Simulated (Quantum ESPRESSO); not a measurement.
# KMgF3, cubic perovskite type, strained in the (001) plane, stepped through biaxial strain in the plane, part 2 of 6

What law, if any, do the results for KMgF3, cubic perovskite type, strained in the (001) plane follow against biaxial strain in the plane?

Quantum ESPRESSO 7.5; plane-wave DFT, PBE, GBRV ultrasoft pseudopotentials.

So far. Step 2 (Variable-cell relaxation of the reference):  The last row is no step: it is a fresh SCF in the final cell with a new plane-wave basis, -0 meV from the row before.

## Step 3: Variable-cell relaxation, -4 %

What the set-up leaves free in this member is relaxed.

Contents of m0.relax.in:

```
&control
  prefix = 'm0.relax'
  outdir = './out'
  pseudo_dir = './pseudo'
  nstep = 40
  forc_conv_thr = 0.001
  calculation = 'vc-relax'
/
&system
  ibrav = 0
  nat = 5
  ntyp = 3
  ecutwfc = 50
  ecutrho = 250
  occupations = 'fixed'
/
&electrons
  conv_thr = 1e-10
  mixing_beta = 0.6
  electron_maxstep = 120
/
&ions
/
&cell
  cell_dofree = 'z'
  press_conv_thr = 0.3
/
ATOMIC_SPECIES
  K   39.0983  k_pbe_v1.4.uspp.F.UPF
  F   18.9984  f_pbe_v1.4.uspp.F.UPF
  Mg  24.3050  mg_pbe_v1.4.uspp.F.UPF
CELL_PARAMETERS angstrom
  3.89135252640000 0.00000000000000 0.00000000000000
  0.00000000000000 3.89135252640000 0.00000000000000
  0.00000000000000 0.00000000000000 4.05349221500000
ATOMIC_POSITIONS crystal
  K   0.000000000000 0.000000000000 0.000000000000
  F   0.500000000000 0.500000000000 0.000000000000
  Mg  0.500000000000 0.500000000000 0.500000000000
  F   0.500000000000 0.000000000000 0.500000000000
  F   0.000000000000 0.500000000000 0.500000000000
K_POINTS automatic
  6 6 6 0 0 0
```

On the command line:

```
$ OMP_NUM_THREADS=1 mpirun -n 4 pw.x -nk 4 -in m0.relax.in > m0.relax.out
```

The log of the run:

```text
[banner, memory and clock lines left out]
Program PWSCF v.7.5 starts
[citation notice left out]

[...]
Message from routine setup:
[...]
bravais-lattice index     =            0
     lattice parameter (alat)  =       7.3536  a.u.
     unit-cell volume          =     414.2162 (a.u.)^3
     number of atoms/cell      =            5
     number of atomic types    =            3
     number of electrons       =        40.00
     number of Kohn-Sham states=           20
     kinetic-energy cutoff     =      50.0000  Ry
     charge density cutoff     =     250.0000  Ry
     scf convergence threshold =      1.0E-10
     mixing beta               =       0.6000
     number of iterations used =            8  plain     mixing
     energy convergence thresh.=      1.0E-04
     force convergence thresh. =      1.0E-03
     press convergence thresh. =      3.0E-01
     Exchange-correlation=  SLA  PW   PBX  PBC
                           (   1   4   3   4   0   0   0)
     nstep                     =           40

[...]
PseudoPot. # 1 for K  read from file:
     ./pseudo/k_pbe_v1.4.uspp.F.UPF
     Pseudo is Ultrasoft + core correction, Zval =  9.0
     Generated by new atomic code, or converted to UPF format
     Using radial grid of  841 points,  6 beta functions with:
                l(1) =   0
                l(2) =   0
                l(3) =   1
                l(4) =   1
                l(5) =   2
                l(6) =   2
     Q(r) pseudized with  6 coefficients,  rinner =    1.500   1.500   1.500
                                                       1.500   1.500

     PseudoPot. # 2 for F  read from file:
     ./pseudo/f_pbe_v1.4.uspp.F.UPF
     Pseudo is Ultrasoft, Zval =  7.0
     Generated by new atomic code, or converted to UPF format
     Using radial grid of  799 points,  4 beta functions with:
                l(1) =   0
                l(2) =   0
                l(3) =   1
                l(4) =   1
     Q(r) pseudized with  8 coefficients,  rinner =    0.950   0.950   0.950

     PseudoPot. # 3 for Mg read from file:
     ./pseudo/mg_pbe_v1.4.uspp.F.UPF
     Pseudo is Ultrasoft, Zval = 10.0
     Generated by new atomic code, or converted to UPF format
     Using radial grid of  821 points,  7 beta functions with:
                l(1) =   0
                l(2) =   0
                l(3) =   0
                l(4) =   1
                l(5) =   1
                l(6) =   2
                l(7) =   2
     Q(r) pseudized with  8 coefficients,  rinner =    1.200   1.200   1.200
                                                       1.200   1.200

     atomic species   valence    mass     pseudopotential
     K                 9.00    39.09830     K ( 1.00)
     F                 7.00    18.99840     F ( 1.00)
     Mg               10.00    24.30500     Mg( 1.00)

     16 Sym. Ops., with inversion, found

[...]
number of k points=    40
[...]
Dense  grid:    27739 G-vectors     FFT dimensions: (  40,  40,  40)

     Smooth grid:    19783 G-vectors     FFT dimensions: (  36,  36,  36)

     Initial potential from superposition of free atoms

     starting charge      39.1964, renormalised to      40.0000
     Starting wfcs are   25 randomized atomic wfcs

     per-process dynamical memory:    42.9 Mb

     Self-consistent Calculation

     iteration #  1     ecut=    50.00 Ry     beta= 0.60
     Davidson diagonalization with overlap
     ethr =  1.00E-02,  avg # of iterations =  2.0

     Threshold (ethr) on eigenvalues was too large:
     Diagonalizing with lowered threshold

     Davidson diagonalization with overlap
     ethr =  9.28E-04,  avg # of iterations =  1.9

     total energy              =    -328.75733226 Ry
     estimated scf accuracy    <       0.33757026 Ry

     iteration #  2     ecut=    50.00 Ry     beta= 0.60
[...]
total energy              =    -328.86483591 Ry
     estimated scf accuracy    <       0.11923742 Ry

     iteration #  3     ecut=    50.00 Ry     beta= 0.60
[...]
total energy              =    -328.88594124 Ry
     estimated scf accuracy    <       0.00309403 Ry

     iteration #  4     ecut=    50.00 Ry     beta= 0.60
[...]
total energy              =    -328.88770671 Ry
     estimated scf accuracy    <       0.00076424 Ry

     iteration #  5     ecut=    50.00 Ry     beta= 0.60
[...]
total energy              =    -328.88796093 Ry
     estimated scf accuracy    <       0.00019046 Ry

     iteration #  6     ecut=    50.00 Ry     beta= 0.60
[...]
total energy              =    -328.88797262 Ry
     estimated scf accuracy    <       0.00002636 Ry

[...]
iteration #  9     ecut=    50.00 Ry     beta= 0.60
[...]
total energy              =    -328.88798128 Ry
     estimated scf accuracy    <          7.7E-09 Ry

     iteration # 10     ecut=    50.00 Ry     beta= 0.60
[...]
total energy              =    -328.88798129 Ry
     estimated scf accuracy    <          1.8E-09 Ry

     iteration # 11     ecut=    50.00 Ry     beta= 0.60
[...]
total energy              =    -328.88798129 Ry
     estimated scf accuracy    <          3.3E-10 Ry

     iteration # 12     ecut=    50.00 Ry     beta= 0.60
[...]
End of self-consistent calculation

          k = 0.0000 0.0000 0.0000 (  2469 PWs)   bands (ev):

   -67.5606 -34.3509 -34.3464 -34.3464 -22.5123 -17.1416 -16.4790 -16.3587
    -6.0343  -5.9897  -5.9897   0.5803   0.5803   0.6531   2.3649   2.4543
     2.4543   2.7610   2.7626   2.7626

          k = 0.0000 0.0000 0.1600 (  2493 PWs)   bands (ev):

   -67.5606 -34.3524 -34.3464 -34.3464 -22.5052 -17.1234 -16.4773 -16.3832
    -6.0189  -5.9769  -5.9769   0.5989   0.5989   0.6921   2.3091   2.4170
     2.4170   2.4946   2.7081   2.7081

[...]
highest occupied level (ev):     3.1049

!    total energy              =    -328.88798129 Ry
     estimated scf accuracy    <          6.1E-12 Ry

     The total energy is the sum of the following terms:
     one-electron contribution =    -178.94118899 Ry
     hartree contribution      =     106.68832520 Ry
     xc contribution           =     -54.58363798 Ry
     ewald contribution        =    -202.05147951 Ry

     convergence has been achieved in  12 iterations

     Forces acting on atoms (cartesian axes, Ry/au):

     atom    1 type  1   force =     0.00000000    0.00000000    0.00000000
     atom    2 type  2   force =     0.00000000    0.00000000    0.00000000
     atom    3 type  3   force =     0.00000000    0.00000000    0.00000000
     atom    4 type  2   force =     0.00000000    0.00000000    0.00000000
     atom    5 type  2   force =     0.00000000    0.00000000    0.00000000

     Total force =     0.000000     Total SCF correction =     0.000000

     Computing stress (Cartesian axis) and pressure

          total   stress  (Ry/bohr**3)                   (kbar)     P=       66.93
   0.00056038   0.00000000   0.00000000           82.43        0.00        0.00
   0.00000000   0.00056038   0.00000000            0.00       82.43        0.00
   0.00000000   0.00000000   0.00024411            0.00        0.00       35.91

     BFGS Geometry Optimization
     Energy error            =      6.1E-04 Ry
     Gradient error          =      0.0E+00 Ry/Bohr
     Cell gradient error     =      3.6E+01 kbar

     number of scf cycles    =   1
     number of bfgs steps    =   0

     enthalpy           new  =    -328.8879812862 Ry

     new trust radius        =       0.0248414766 bohr
     new conv_thr            =            1.0E-10 Ry

     new unit-cell volume =    416.74412 a.u.^3 (    61.75511 Ang^3 )
     density =      3.23741 g/cm^3

CELL_PARAMETERS (angstrom)
   3.891352526   0.000000000   0.000000000
   0.000000000   3.891352526   0.000000000
   0.000000000   0.000000000   4.078230136

ATOMIC_POSITIONS (crystal)
K                0.0000000000        0.0000000000        0.0000000000
F                0.5000000000        0.5000000000        0.0000000000
Mg               0.5000000000        0.5000000000        0.5000000000
F                0.5000000000        0.0000000000        0.5000000000
F                0.0000000000        0.5000000000        0.5000000000

[...]
NEW-OLD atomic charge density approx. for the potential
     New effective cutoffs (rho, wfc):  249.42   49.99

     per-process dynamical memory:    73.4 Mb

[...]
!    total energy              =    -328.88852434 Ry
[...]
Total force =     0.000000     Total SCF correction =     0.000000
[...]
number of bfgs steps    =   1
[...]
new trust radius        =       0.0371490296 bohr
[...]
!    total energy              =    -328.88907518 Ry
[...]
Total force =     0.000000     Total SCF correction =     0.000000
[...]
number of bfgs steps    =   2
[...]
new trust radius        =       0.0484975944 bohr
[...]
!    total energy              =    -328.88935949 Ry
[...]
Total force =     0.000000     Total SCF correction =     0.000000
[...]
number of bfgs steps    =   3
[...]
new trust radius        =       0.0054004021 bohr
[...]
!    total energy              =    -328.88936264 Ry
[...]
Total force =     0.000000     Total SCF correction =     0.000000
[...]
Self-consistent Calculation

     iteration #  1     ecut=    50.00 Ry     beta= 0.60
     Davidson diagonalization with overlap
     ethr =  1.00E-06,  avg # of iterations = 11.4

     total energy              =    -328.79550686 Ry
     estimated scf accuracy    <       0.30609740 Ry

[...]
iteration # 12     ecut=    50.00 Ry     beta= 0.60
[...]
End of self-consistent calculation

          k = 0.0000 0.0000 0.0000 (  2565 PWs)   bands (ev):

   -67.9568 -34.7487 -34.7375 -34.7375 -22.8385 -17.3770 -16.7501 -16.5294
    -6.3707  -6.3027  -6.3027   0.3322   0.3322   0.4658   2.0847   2.2316
     2.2316   2.4969   2.5026   2.5026

          k = 0.0000 0.0000 0.1556 (  2550 PWs)   bands (ev):

   -67.9568 -34.7497 -34.7375 -34.7375 -22.8332 -17.3657 -16.7488 -16.5470
    -6.3539  -6.2930  -6.2930   0.3457   0.3457   0.5146   2.0393   2.2084
     2.2084   2.2424   2.4525   2.4525

[...]
highest occupied level (ev):     2.8491

!    total energy              =    -328.88940655 Ry
     estimated scf accuracy    <          5.1E-14 Ry

     The total energy is the sum of the following terms:
     one-electron contribution =    -182.20045166 Ry
     hartree contribution      =     107.87315281 Ry
     xc contribution           =     -54.54291902 Ry
     ewald contribution        =    -200.01918868 Ry

     convergence has been achieved in  12 iterations

     Forces acting on atoms (cartesian axes, Ry/au):

     atom    1 type  1   force =     0.00000000    0.00000000    0.00000000
     atom    2 type  2   force =     0.00000000    0.00000000    0.00000000
     atom    3 type  3   force =     0.00000000    0.00000000    0.00000000
     atom    4 type  2   force =     0.00000000    0.00000000    0.00000000
     atom    5 type  2   force =     0.00000000    0.00000000    0.00000000

     Total force =     0.000000     Total SCF correction =     0.000000

     Computing stress (Cartesian axis) and pressure

          total   stress  (Ry/bohr**3)                   (kbar)     P=       45.40
   0.00046172   0.00000000   0.00000000           67.92        0.00        0.00
   0.00000000   0.00046172   0.00000000            0.00       67.92        0.00
   0.00000000   0.00000000   0.00000252            0.00        0.00        0.37

[...]
```

It took 69 s on 4 MPI ranks of Arm Neoverse V1, shared host; peak memory 0.45 GiB; 4.6 min of CPU time.

Relaxation path:

```csv
step,energy less that of the first step (eV),largest force (eV/Å),volume (Å³)
1,0.0000,0.0000,61.38
2,-0.0074,0.0000,61.76
3,-0.0149,0.0000,62.32
4,-0.0188,0.0000,63.05
5,-0.0188,0.0000,63.14
6,-0.0194,0.0000,63.14
```

```csv
"conventional cell, symmetrised",before,after,change
a (Å),3.891,3.891,-0.0 %
b (Å),3.891,3.891,-0.0 %
c (Å),4.053,4.169,+2.9 %
volume (Å³/atom),12.28,12.63,+2.9 %
```

The relaxed structure:

```xyz
5
Lattice="3.8914 0.0000 0.0000 0.0000 3.8914 0.0000 0.0000 0.0000 4.1695" Properties=species:S:1:pos:R:3 pbc="T T T"
K     0.0000    0.0000    0.0000
F     1.9457    1.9457    0.0000
Mg    1.9457    1.9457    2.0847
F     1.9457    0.0000    2.0847
F     0.0000    1.9457    2.0847
```

 The last row is no step: it is a fresh SCF in the final cell with a new plane-wave basis, -1 meV from the row before.

This step gave:

- free energy: -4474.7683 eV
- valence top, on the run's zero: 2.849 eV

## Step 4: Ground state, -4 %

The self-consistent run of this member.

Contents of m0.scf.in:

```
&control
  prefix = 'm0.scf'
  outdir = './out'
  pseudo_dir = './pseudo'
  calculation = 'scf'
  tprnfor = .true.
/
&system
  ibrav = 0
  nat = 5
  ntyp = 3
  ecutwfc = 40
  ecutrho = 200
  occupations = 'fixed'
  nbnd = 24
/
&electrons
  conv_thr = 1e-09
  mixing_beta = 0.6
  electron_maxstep = 120
/
ATOMIC_SPECIES
  K   39.0983  k_pbe_v1.4.uspp.F.UPF
  F   18.9984  f_pbe_v1.4.uspp.F.UPF
  Mg  24.3050  mg_pbe_v1.4.uspp.F.UPF
CELL_PARAMETERS angstrom
  3.89135252600000 0.00000000000000 0.00000000000000
  0.00000000000000 3.89135252600000 0.00000000000000
  0.00000000000000 0.00000000000000 4.16945017900000
ATOMIC_POSITIONS crystal
  K   0.000000000000 0.000000000000 0.000000000000
  F   0.500000000000 0.500000000000 0.000000000000
  Mg  0.500000000000 0.500000000000 0.500000000000
  F   0.500000000000 0.000000000000 0.500000000000
  F   0.000000000000 0.500000000000 0.500000000000
K_POINTS automatic
  6 6 6 0 0 0
```

On the command line:

```
$ OMP_NUM_THREADS=1 mpirun -n 4 pw.x -nk 4 -in m0.scf.in > m0.scf.out
```

The log of the run:

```text
[banner, memory and clock lines left out]
Program PWSCF v.7.5 starts
[citation notice left out]

[...]
Message from routine setup:
[...]
bravais-lattice index     =            0
     lattice parameter (alat)  =       7.3536  a.u.
     unit-cell volume          =     426.0657 (a.u.)^3
     number of atoms/cell      =            5
     number of atomic types    =            3
     number of electrons       =        40.00
     number of Kohn-Sham states=           24
     kinetic-energy cutoff     =      40.0000  Ry
     charge density cutoff     =     200.0000  Ry
     scf convergence threshold =      1.0E-09
     mixing beta               =       0.6000
     number of iterations used =            8  plain     mixing
     Exchange-correlation=  SLA  PW   PBX  PBC
                           (   1   4   3   4   0   0   0)

[...]
PseudoPot. # 1 for K  read from file:
     ./pseudo/k_pbe_v1.4.uspp.F.UPF
     Pseudo is Ultrasoft + core correction, Zval =  9.0
     Generated by new atomic code, or converted to UPF format
     Using radial grid of  841 points,  6 beta functions with:
                l(1) =   0
                l(2) =   0
                l(3) =   1
                l(4) =   1
                l(5) =   2
                l(6) =   2
     Q(r) pseudized with  6 coefficients,  rinner =    1.500   1.500   1.500
                                                       1.500   1.500

     PseudoPot. # 2 for F  read from file:
     ./pseudo/f_pbe_v1.4.uspp.F.UPF
     Pseudo is Ultrasoft, Zval =  7.0
     Generated by new atomic code, or converted to UPF format
     Using radial grid of  799 points,  4 beta functions with:
                l(1) =   0
                l(2) =   0
                l(3) =   1
                l(4) =   1
     Q(r) pseudized with  8 coefficients,  rinner =    0.950   0.950   0.950

     PseudoPot. # 3 for Mg read from file:
     ./pseudo/mg_pbe_v1.4.uspp.F.UPF
     Pseudo is Ultrasoft, Zval = 10.0
     Generated by new atomic code, or converted to UPF format
     Using radial grid of  821 points,  7 beta functions with:
                l(1) =   0
                l(2) =   0
                l(3) =   0
                l(4) =   1
                l(5) =   1
                l(6) =   2
                l(7) =   2
     Q(r) pseudized with  8 coefficients,  rinner =    1.200   1.200   1.200
                                                       1.200   1.200

     atomic species   valence    mass     pseudopotential
     K                 9.00    39.09830     K ( 1.00)
     F                 7.00    18.99840     F ( 1.00)
     Mg               10.00    24.30500     Mg( 1.00)

     16 Sym. Ops., with inversion, found

[...]
number of k points=    40
[...]
Dense  grid:    20383 G-vectors     FFT dimensions: (  36,  36,  36)

     Smooth grid:    14543 G-vectors     FFT dimensions: (  30,  30,  32)

     Initial potential from superposition of free atoms

     starting charge      39.1964, renormalised to      40.0000
     Starting wfcs are   25 randomized atomic wfcs

     per-process dynamical memory:    30.6 Mb

     Self-consistent Calculation

     iteration #  1     ecut=    40.00 Ry     beta= 0.60
     Davidson diagonalization with overlap
     ethr =  1.00E-02,  avg # of iterations =  7.2

     Threshold (ethr) on eigenvalues was too large:
     Diagonalizing with lowered threshold

     Davidson diagonalization with overlap
     ethr =  8.38E-04,  avg # of iterations =  2.4

     total energy              =    -328.78494033 Ry
     estimated scf accuracy    <       0.31444918 Ry

     iteration #  2     ecut=    40.00 Ry     beta= 0.60
[...]
total energy              =    -328.86621845 Ry
     estimated scf accuracy    <       0.09977228 Ry

     iteration #  3     ecut=    40.00 Ry     beta= 0.60
[...]
total energy              =    -328.88583757 Ry
     estimated scf accuracy    <       0.00301234 Ry

     iteration #  4     ecut=    40.00 Ry     beta= 0.60
[...]
total energy              =    -328.88632367 Ry
     estimated scf accuracy    <       0.00024716 Ry

     iteration #  5     ecut=    40.00 Ry     beta= 0.60
[...]
total energy              =    -328.88637073 Ry
     estimated scf accuracy    <       0.00004827 Ry

     iteration #  6     ecut=    40.00 Ry     beta= 0.60
[...]
total energy              =    -328.88637997 Ry
     estimated scf accuracy    <       0.00000250 Ry

     iteration #  7     ecut=    40.00 Ry     beta= 0.60
[...]
total energy              =    -328.88638100 Ry
     estimated scf accuracy    <       0.00000088 Ry

     iteration #  8     ecut=    40.00 Ry     beta= 0.60
[...]
total energy              =    -328.88638123 Ry
     estimated scf accuracy    <       0.00000001 Ry

     iteration #  9     ecut=    40.00 Ry     beta= 0.60
[...]
End of self-consistent calculation

          k = 0.0000 0.0000 0.0000 (  1815 PWs)   bands (ev):

   -67.9537 -34.7454 -34.7342 -34.7342 -22.8434 -17.3766 -16.7497 -16.5290
    -6.3700  -6.3029  -6.3029   0.3331   0.3331   0.4667   2.0855   2.2321
     2.2321   2.4977   2.5033   2.5033  10.1372  12.7654  13.0721  14.9180

          k = 0.0000 0.0000 0.1556 (  1844 PWs)   bands (ev):

   -67.9537 -34.7464 -34.7341 -34.7341 -22.8382 -17.3653 -16.7485 -16.5465
    -6.3544  -6.2935  -6.2935   0.3463   0.3463   0.5156   2.0397   2.2088
     2.2088   2.2430   2.4531   2.4531  10.5907  12.9681  13.2928  15.0855

[...]
highest occupied, lowest unoccupied level (ev):     2.8497   10.1372

!    total energy              =    -328.88638125 Ry
     estimated scf accuracy    <          1.0E-10 Ry

     The total energy is the sum of the following terms:
     one-electron contribution =    -182.19655262 Ry
     hartree contribution      =     107.87186905 Ry
     xc contribution           =     -54.54250901 Ry
     ewald contribution        =    -200.01918868 Ry

     convergence has been achieved in   9 iterations

     Forces acting on atoms (cartesian axes, Ry/au):

     atom    1 type  1   force =     0.00000000    0.00000000    0.00000000
     atom    2 type  2   force =     0.00000000    0.00000000    0.00000000
     atom    3 type  3   force =     0.00000000    0.00000000    0.00000000
     atom    4 type  2   force =     0.00000000    0.00000000    0.00000000
     atom    5 type  2   force =     0.00000000    0.00000000    0.00000000

     Total force =     0.000000     Total SCF correction =     0.000000

[...]
```

Run time: 8.5 s. Hardware: 4 MPI ranks; peak memory 0.36 GiB.

Read from the output:

- free energy: -4474.7272 eV
- valence top, on the run's zero: 2.850 eV
- conduction bottom, on the run's zero: 10.14 eV
- gap by band count: 7.287 eV

[end of part 2 of 6]

[Logs are printed without paths, hosts, clocks, repeated set-up lines and the standing remarks that a program may print on its own settings, such as how far it seeks lower states.]

[Hosts, paths, dates, database ids (printed as entryN), source tags and the programs' standing remarks are cut or masked in the printed files.]

[Maps of the electrostatic potential energy from the unnamed code leave out the sawtooth potential of an applied field or a dipole correction, so their vacuum need not be flat; planar profiles and work functions include it.]
